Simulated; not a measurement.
# From PBEsol to G0W0: MoS2/WS2 (heterobilayer)

Wanted: the fundamental gap of MoS2/WS2 (heterobilayer) with a many-body correction, and what it costs.

Calculated with an electronic-structure code; PBEsol, then G0W0 on it, plane waves, PAW.

**1. Starting point**

The cell holds 6 atoms: 1 Mo, 4 S and 1 W. Cell: a = 3.116 Å, b = 3.116 Å, c = 41.200 Å, α = 90.0°, β = 90.0°, γ = 120.0°. Regions: layer 1 (MoS2), 3 atoms (1 Mo and 2 S); layer 2 (WS2), 3 atoms (1 W and 2 S). Vacuum lies along c.

The structure was relaxed with PBEsol-D3(BJ). The runs that relaxed it are not among those shown. Spin-orbit coupling is left out unless a step names it. The default PAW set here is soft_2. Its files were made with PBE. The Coulomb interaction is cut off across the vacuum.

**2. Bands along the symmetry lines**

The cheap functional maps the bands first; the places of the edges decide which points the dearer methods must see.

This step: DFT, PBEsol, plane waves, PAW.

Input file input.yaml:

```yaml
crystal:
  lattice:
    - [3.1162077438, 0.0, 0.0]
    - [-1.5581038719, 2.6987150696, 0.0]
    - [0.0, 0.0, 41.2]
  atoms:
    - { symbol: Mo, position: [0.3333333333, 0.6666666667, 0.428487749] }
    - { symbol: S, position: [0.6666666667, 0.3333333333, 0.4664047126] }
    - { symbol: S, position: [0.6666666667, 0.3333333333, 0.3905527484] }
    - { symbol: W, position: [0.6666666667, 0.3333333333, 0.5712390979] }
    - { symbol: S, position: [0.3333333333, 0.6666666667, 0.6094472516] }
    - { symbol: S, position: [0.3333333333, 0.6666666667, 0.5330444421] }
  periodic: [true, true, false]
kpoints:
  mp_grid: { grid: [9, 9, 1] }
  band_path:
    path:
      - [0, 0, 0]
      - [0.5, 0, 0]
      - [0.3333333333333, 0.3333333333333, 0]
      - [0, 0, 0]
    npoints: 10
hamiltonian:
  xc: pbesol
scf:
  occupations: { method: fermi_dirac, width: 0.02 }
  n_extra_bands: 6
output:
  eigenvalues: true
  write_density: true
  write_potential: true
  elf: true
  volumetric_format: npy
```

Command:

```sh
$ dft run input.yaml --threads 3 --pin off --max-ram 92160MiB --backend cuda --events-out ev --progress --plain --runs-dir out --devices 1 --max-vram 13GiB  # rebuilt from the run's record
```

Numbers of over 12 decimals in the logs are rounded to 6 here.

Log:

```text
scf.n_extra_bands = 6 over 26 filled bands (N_el = 52.0): the run solves 32 bands
GPUs: using 1 of 1 available (devices: 1).
Engine: dft, x86_64-unknown-linux-gnu
Pseudopotentials: kind: paw
Pseudopotential: Mo, paw, valence charge 14, recommended cutoff 420 eV (normal), Mo.paw
Pseudopotential: S, paw, valence charge 6, recommended cutoff 420 eV (normal), S.paw
Pseudopotential: W, paw, valence charge 14, recommended cutoff 420 eV (normal), W.paw
Functional definition: PBEsol
  exchange = pbesol_x
  correlation = pbesol_c
device memory: the entry about to start is reckoned to put 3.0 GiB on a device that reports 42.1 GiB free (of which the cap on the GPU budget leaves the run 13.0 GiB)
GPU FFT provider: cuFFT
GPU libraries: cuBLAS 13.8.2, cuFFT 12.4.0, cuSOLVER 12.3.4
Crystal: 6 atoms, lattice volume = 346.482 Å³
Basis set: ecut = 420 eV, 6725 PW (Γ)
Bands: 32, of which v1, the nominal top of the filled ones, is band 26 counted from 1 (25 counted from 0)
Symmetry: 6 space group operations
Space group: P3m1 (ITA 156), of the structure as read, at distance tolerance 7.0e-5 Å
k-points: 12 of 81 (time reversal used)
Non-local potential: Mo, projectors of the file, l = 0: 3, l = 1: 2, l = 2: 2, l = 3: 1
Non-local potential: S, projectors of the file, l = 0: 2, l = 1: 2, l = 2: 2
Non-local potential: W, projectors of the file, l = 0: 3, l = 1: 2, l = 2: 2, l = 3: 1
PAW form: soft (Blöchl's): semilocal exchange-correlation on the pseudo side does not see the compensation charge
PAW frozen core: Mo, regenerated for the run's functional, and the local potential with it (the file was generated under x = pbe(κ = 0.804, μ = 0.219515), c = pbe(β = 0.066725))
PAW frozen core: S, regenerated for the run's functional, and the local potential with it (the file was generated under x = pbe(κ = 0.804, μ = 0.219515), c = pbe(β = 0.066725))
PAW frozen core: W, regenerated for the run's functional, and the local potential with it (the file was generated under x = pbe(κ = 0.804, μ = 0.219515), c = pbe(β = 0.066725))
PAW one-centre angular grid: Mo, 590 points (default); XC on 64 Gauss nodes
PAW one-centre angular grid: S, 110 points (default); XC on 64 Gauss nodes
PAW one-centre angular grid: W, 590 points (default); XC on 64 Gauss nodes
Initial density: superposition of atomic densities (neutral atoms: chi_scale 0, normalization atom), corrected by the library's trained network
Initial wavefunctions: pseudopotential atomic-orbital guess
GPU buffer pool allocated for 165888 grid points (all kernels)
GPU transforms: local potential and band sums: pruned to the plane-wave sphere, on 24×24×288
Functional: x = pbesol(κ = 0.804, μ = 0.123457), c = pbesol(β = 0.046)
SCF iter   1: F=—  HF=-18699.179185 eV  |F-HF|=—  |Δ(HF+E_count)|=         —  Δρ=4.48e-3  dr2=1.42e-1  ethr=1.77e-3  ⟨swp⟩=16.7  Hψ=3226  notcnv=0
preconditioner: auto → Resta (q_TF=auto, 1.989 Å⁻¹)  ε∞=3.1  [insulator: Δε(μ)=1.159 eV  Ē_g=8.224 eV  σ=0.020 eV  W_gap=1.00  n_scr=26 (ndim 8)  ℏωp=12.0 eV  f_vac=0.692  D(μ)=0.00/eV (n_scr^D=0)  ε∞_Penn≈3.1  vacuum switching on, ρ_ref=4.9e-3 e/Å³]
SCF iter   2: F=—  HF=-18699.178178 eV  |F-HF|=—  |Δ(HF+E_count)|=   1.01e-3  Δρ=2.67e-3  dr2=8.09e-2  ethr=2.72e-4  ⟨swp⟩=4.8  Hψ=1033  notcnv=0  defer=24
SCF iter   3: F=—  HF=-18699.170114 eV  |F-HF|=—  |Δ(HF+E_count)|=   8.06e-3  Δρ=1.44e-3  dr2=4.42e-3  ethr=1.56e-4  ⟨swp⟩=3.8  Hψ=639  notcnv=0  defer=24
SCF iter   4: F=—  HF=-18699.172637 eV  |F-HF|=—  |Δ(HF+E_count)|=   2.52e-3  Δρ=7.28e-4  dr2=3.14e-3  ethr=8.49e-6  ⟨swp⟩=3.8  Hψ=911  notcnv=0  defer=24
SCF iter   5: F=—  HF=-18699.172854 eV  |F-HF|=—  |Δ(HF+E_count)|=   2.17e-4  Δρ=1.92e-4  dr2=3.40e-4  ethr=6.04e-6  ⟨swp⟩=2.5  Hψ=690  notcnv=0  defer=24
SCF iter   6: F=—  HF=-18699.172907 eV  |F-HF|=—  |Δ(HF+E_count)|=   5.26e-5  Δρ=9.36e-5  dr2=1.27e-4  ethr=6.53e-7  ⟨swp⟩=3.0  Hψ=709  notcnv=0  defer=24
SCF iter   7: F=—  HF=-18699.172878 eV  |F-HF|=—  |Δ(HF+E_count)|=   2.90e-5  Δρ=4.47e-5  dr2=2.36e-5  ethr=2.45e-7  ⟨swp⟩=2.8  Hψ=642  notcnv=0  defer=24
SCF iter   8: F=—  HF=-18699.173140 eV  |F-HF|=—  |Δ(HF+E_count)|=   2.63e-4  Δρ=2.28e-5  dr2=3.87e-6  ethr=4.55e-8  ⟨swp⟩=2.8  Hψ=679  notcnv=0  defer=24
SCF iter   9: F=—  HF=-18699.173140 eV  |F-HF|=—  |Δ(HF+E_count)|=   3.55e-8  Δρ=1.10e-5  dr2=7.96e-7  ethr=7.45e-9  ⟨swp⟩=3.4  Hψ=762  notcnv=0  defer=24
SCF iter  10: F=-18699.173140 eV  HF=-18699.173140 eV  |F-HF|=1.86e-8  |Δ(HF+E_count)|=   1.73e-7  Δρ=3.81e-6  dr2=8.95e-8  ethr=1.92e-10  ⟨swp⟩=12.1  Hψ=1991  notcnv=0
SCF 1 converged in 10 iterations: F = -18699.173140 eV  dr2 = 8.95e-8
  greatest PAW one-centre occupation: 1.000 electrons in one spin orbital (limit 2), on the W atom at site 3 (counted from 0), in its partial waves of l = 0
device memory: the entry about to start is reckoned to put 3.9 GiB on a device that reports 42.0 GiB free (of which the cap on the GPU budget leaves the run 13.0 GiB)
NSCF: frozen V_eff on 31 k-points
WARN: The output density's exchange-correlation potential varies sharply where the density is thin. Do not read a vacuum level from v_tot or v_xc, or from such a field of the output density. On a cell that repeats whose density bears no net charge and no dipole along the vacuum's axis use v_es (v_loc + v_h of the components); under efield.dipole_correction with no amplitude use v_es + v_field, which holds any externa [...]
SCF converged after 10 iterations
Free energy (F): -18699.173140 eV
Harris-Foulkes:  -18699.173140 eV  (|F-HF|=1.86e-8)
Internal energy: -18699.173140 eV  (E = F + TS)
E sigma→0 (E₀):  -18699.173140 eV
Fermi energy:    -4.681164 eV
--- Per-component energies (eV) ---
  E_band       = -1200.540181
  E_kinetic    = 1326.842516
  E_local      = -196623.597868  (includes V_loc(G=0)·N_el)
  E_nonlocal   = 261.962543
  E_hartree    = 97474.066022
  E_xc         = -835.854768
  E_vxc        = -821.483596  (∫ρ·V_xc dr)
  E_paw        = -13916.623576  (= ΣΔE_a)
  E_vpaw       = -292.360593  (= ΣTr[D̂ρ^β])
  E_aug_tail   = -0.000034  (compensation charges beyond the density's cutoff)
  E_ewald      = 93613.353135
  E_core_change = 0.678889  (= ΣΔE_core)
  E_smearing   = -0.000000  (= −TS)
  E_closure    = 0.000000  (closes the sum)
  Σ components = -18699.173140   (vs F -18699.173140, Δ=0.00e0)
--- Band table (eV; the first three rows and the last of 12) ---
  k-point 0: bands = [... 22 lower, -7.2443, -7.2443, -6.2371, -5.2408, -2.9901, -2.9901, -2.7691, -2.7691, ... 2 higher]
  k-point 1: bands = [... 22 lower, -7.2089, -6.8013, -6.2593, -5.5930, -3.1965, -3.1491, -2.9896, -2.9443, ... 2 higher]
  k-point 2: bands = [... 22 lower, -7.4696, -7.0095, -6.6028, -6.4983, -3.7652, -3.3781, -3.2908, -3.0062, ... 2 higher]
  k-point 11: bands = [... 22 lower, -8.0960, -8.0924, -5.9686, -5.7265, -4.0228, -3.6676, -3.2119, -2.2905, ... 2 higher]
```

Run time: 13 s. Hardware: 1 × NVIDIA H100 80GB HBM3 (shared by 6 runs) with 3 threads of AMD EPYC 7R13 (Zen 3), shared host; peak memory 1 GiB.

This step gave:

```
filled bands                    : 26
gap                             : 1.079 eV
valence top at                  : Γ
conduction bottom at            : k = (0.167, 0.167, 0.000)
least direct gap                : 1.704 eV
cell height                     : 41.2 Å
thickness between outer atoms   : 9.018 Å
ionisation potential (top face) : 5.215 eV
electron affinity (top face)    : 4.135 eV
```

The gap is indirect, with the least direct gap 0.62 eV higher.

Electronic bands along the path, in eV, zero at the top of the highest nominally filled band:

```
  point  band 23  band 24  band 25  band 26  band 27  band 28  band 29  band 30
      Γ    -2.00    -2.00    -1.00     0.00     2.25     2.25     2.47     2.47
halfway    -2.34    -1.90    -1.54    -1.43     1.45     1.79     1.98     2.19
      M    -1.68    -1.52    -1.47    -1.36     1.81     2.29     2.64     3.02
halfway    -2.87    -2.51    -1.06    -0.88     1.68     2.27     2.51     2.68
      K    -2.86    -2.85    -0.73    -0.49     1.22     1.57     2.03     2.95
halfway    -1.86    -1.71    -1.51    -1.41     1.08     1.65     1.95     2.17
      Γ    -2.00    -2.00    -1.00     0.00     2.25     2.25     2.47     2.47
```

Electrostatic potential energy in the ca plane at fractional y = 0.333, with atoms of S and W within 0.2 Å of it. With pseudopotentials it is smooth inside the atoms' cores, unlike the true potential.

Ten even steps from '0' (-49 eV) to '9' (0 eV), each cell a mean:
```
99754578888644789999887312478899999999999999
98411158887211279999984000068999999999999999
98313148886122179999983000058999999999999999
98511168887211379999984000168999999999999999
99865677778755799999887423578899999999999999
99998886567888999998778877887789999999999999
99999875457899999987678888887689999999999999
99988887667888999998788777887789999999999999
```
Columns run along c (16.0 Å, from fractional 0.36 to 0.75 of the cell; values clipped at the 3rd and 97th percentile), rows up along a (3.1 Å). Atoms in or near the plane, at fractional coordinates: S at (0.47, 0.67), S at (0.39, 0.67), W at (0.57, 0.67).

Valence density in the ca plane at fractional y = 0.333, with atoms of S and W within 0.2 Å of it. It is the smooth field of the valence electrons, not physical close to the nuclei.

Ten steps, logarithmic in the rise over the least value, from '0' (0.0 e/Å³) to '9' (5.0 e/Å³), each cell a mean:
```
13566654445666542223445787654432100000000000
24666664445666653112346999854321000000000000
25663664445645653112347999964221000000000000
24666664445666653122346999854321000000000000
13456654445565532223445677654432100000000000
01234445654443321234554444455543100000000000
01223345664333211235554444455543200000000000
01344445554444321234554444455543100000000000
```
Columns run along c (16.0 Å, from fractional 0.36 to 0.75 of the cell), rows up along a (3.1 Å). Atoms in or near the plane, at fractional coordinates: S at (0.47, 0.67), S at (0.39, 0.67), W at (0.57, 0.67).

(Continued in part 2 of 2.)

[Paths, hosts, dates, memory and timing lines, banners, echoed tables and standing remarks are left out of the program output.]

[Logs are printed without paths, hosts, clocks, repeated set-up lines and the standing remarks that a program may print on its own settings, such as how far it seeks lower states.]

[Runs of the session that timed out or met a known fault of the program may be left out.]

[Cells called generated may have been cut or substituted from an entry of the Crystallography Open Database or the Materials Project.]

[Hosts, paths, dates, database ids (printed as entryN), source tags and the programs' standing remarks are cut or masked in the printed files.]
